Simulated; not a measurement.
Entries from a set of simulations; values are calculated unless marked as measured.

```xyz
5
Lattice="3.732 0.000 0.000 -1.866 3.232 0.000 0.000 0.000 6.089" Properties=species:S:1:pos:R:3 pbc="T T T" subject="Lattice dynamics of BeZn2P2 (built on the sites of a database entry of CaZn2P2)" method="DFT PBEsol, scalar-relativistic, plane waves, PAW" program="unnamed code" settings_of_one_run="cutoff 420 eV, 12×12×6 k-mesh, 3×3×2 q-mesh, Methfessel-Paxton occupations, smearing width 0.2 eV" cost="5 runs, 7.4 min in all on 8 threads of Intel Xeon Platinum 8488C (Sapphire Rapids), shared host (the runs of this entry)" notes="The structure was built from a prototype and need not be the compound’s stable phase. The program’s warnings: phonon interpolation lacks quadrupole term and vibrations at or below zero. With no gap, or one that is small against the smearing, the frequencies hang on the k mesh and the smearing, most of all near Kohn anomalies. The starting cell was built on a prototype and not taken from a measurement, so the phase need not exist. These are harmonic frequencies at zero temperature: anharmonic shifts, linewidths and thermal expansion are left out." space_group_after_relaxation_within_0p01_a="P-3m1" volume_per_atom="14.7 Å³" electronic_character="no gap on this mesh" highest_optical_mode_at_the_zone_centre_no_lo_to_term="295 cm⁻¹" lowest_optical_zone_centre_mode="-154 cm⁻¹" lowest_mode_on_the_q_mesh_acoustic_modes_at_gamma_apart="-154 cm⁻¹" highest_frequency_on_the_path_or_at_a_solved_wavevector="335 cm⁻¹" imaginary_modes_on_the_3x3x2_q_mesh="yes"
Be    0.000    0.000    0.000
Zn    0.000    2.154    3.799
Zn    1.866    1.077    2.289
P     0.000    2.154    1.260
P     1.866    1.077    4.829
```

[Logs are printed without paths, hosts, clocks, repeated set-up lines and the standing remarks that a program may print on its own settings, such as how far it seeks lower states.]

[Hosts, paths, dates, database ids (printed as entryN), source tags and the programs' standing remarks are cut or masked in the printed files.]
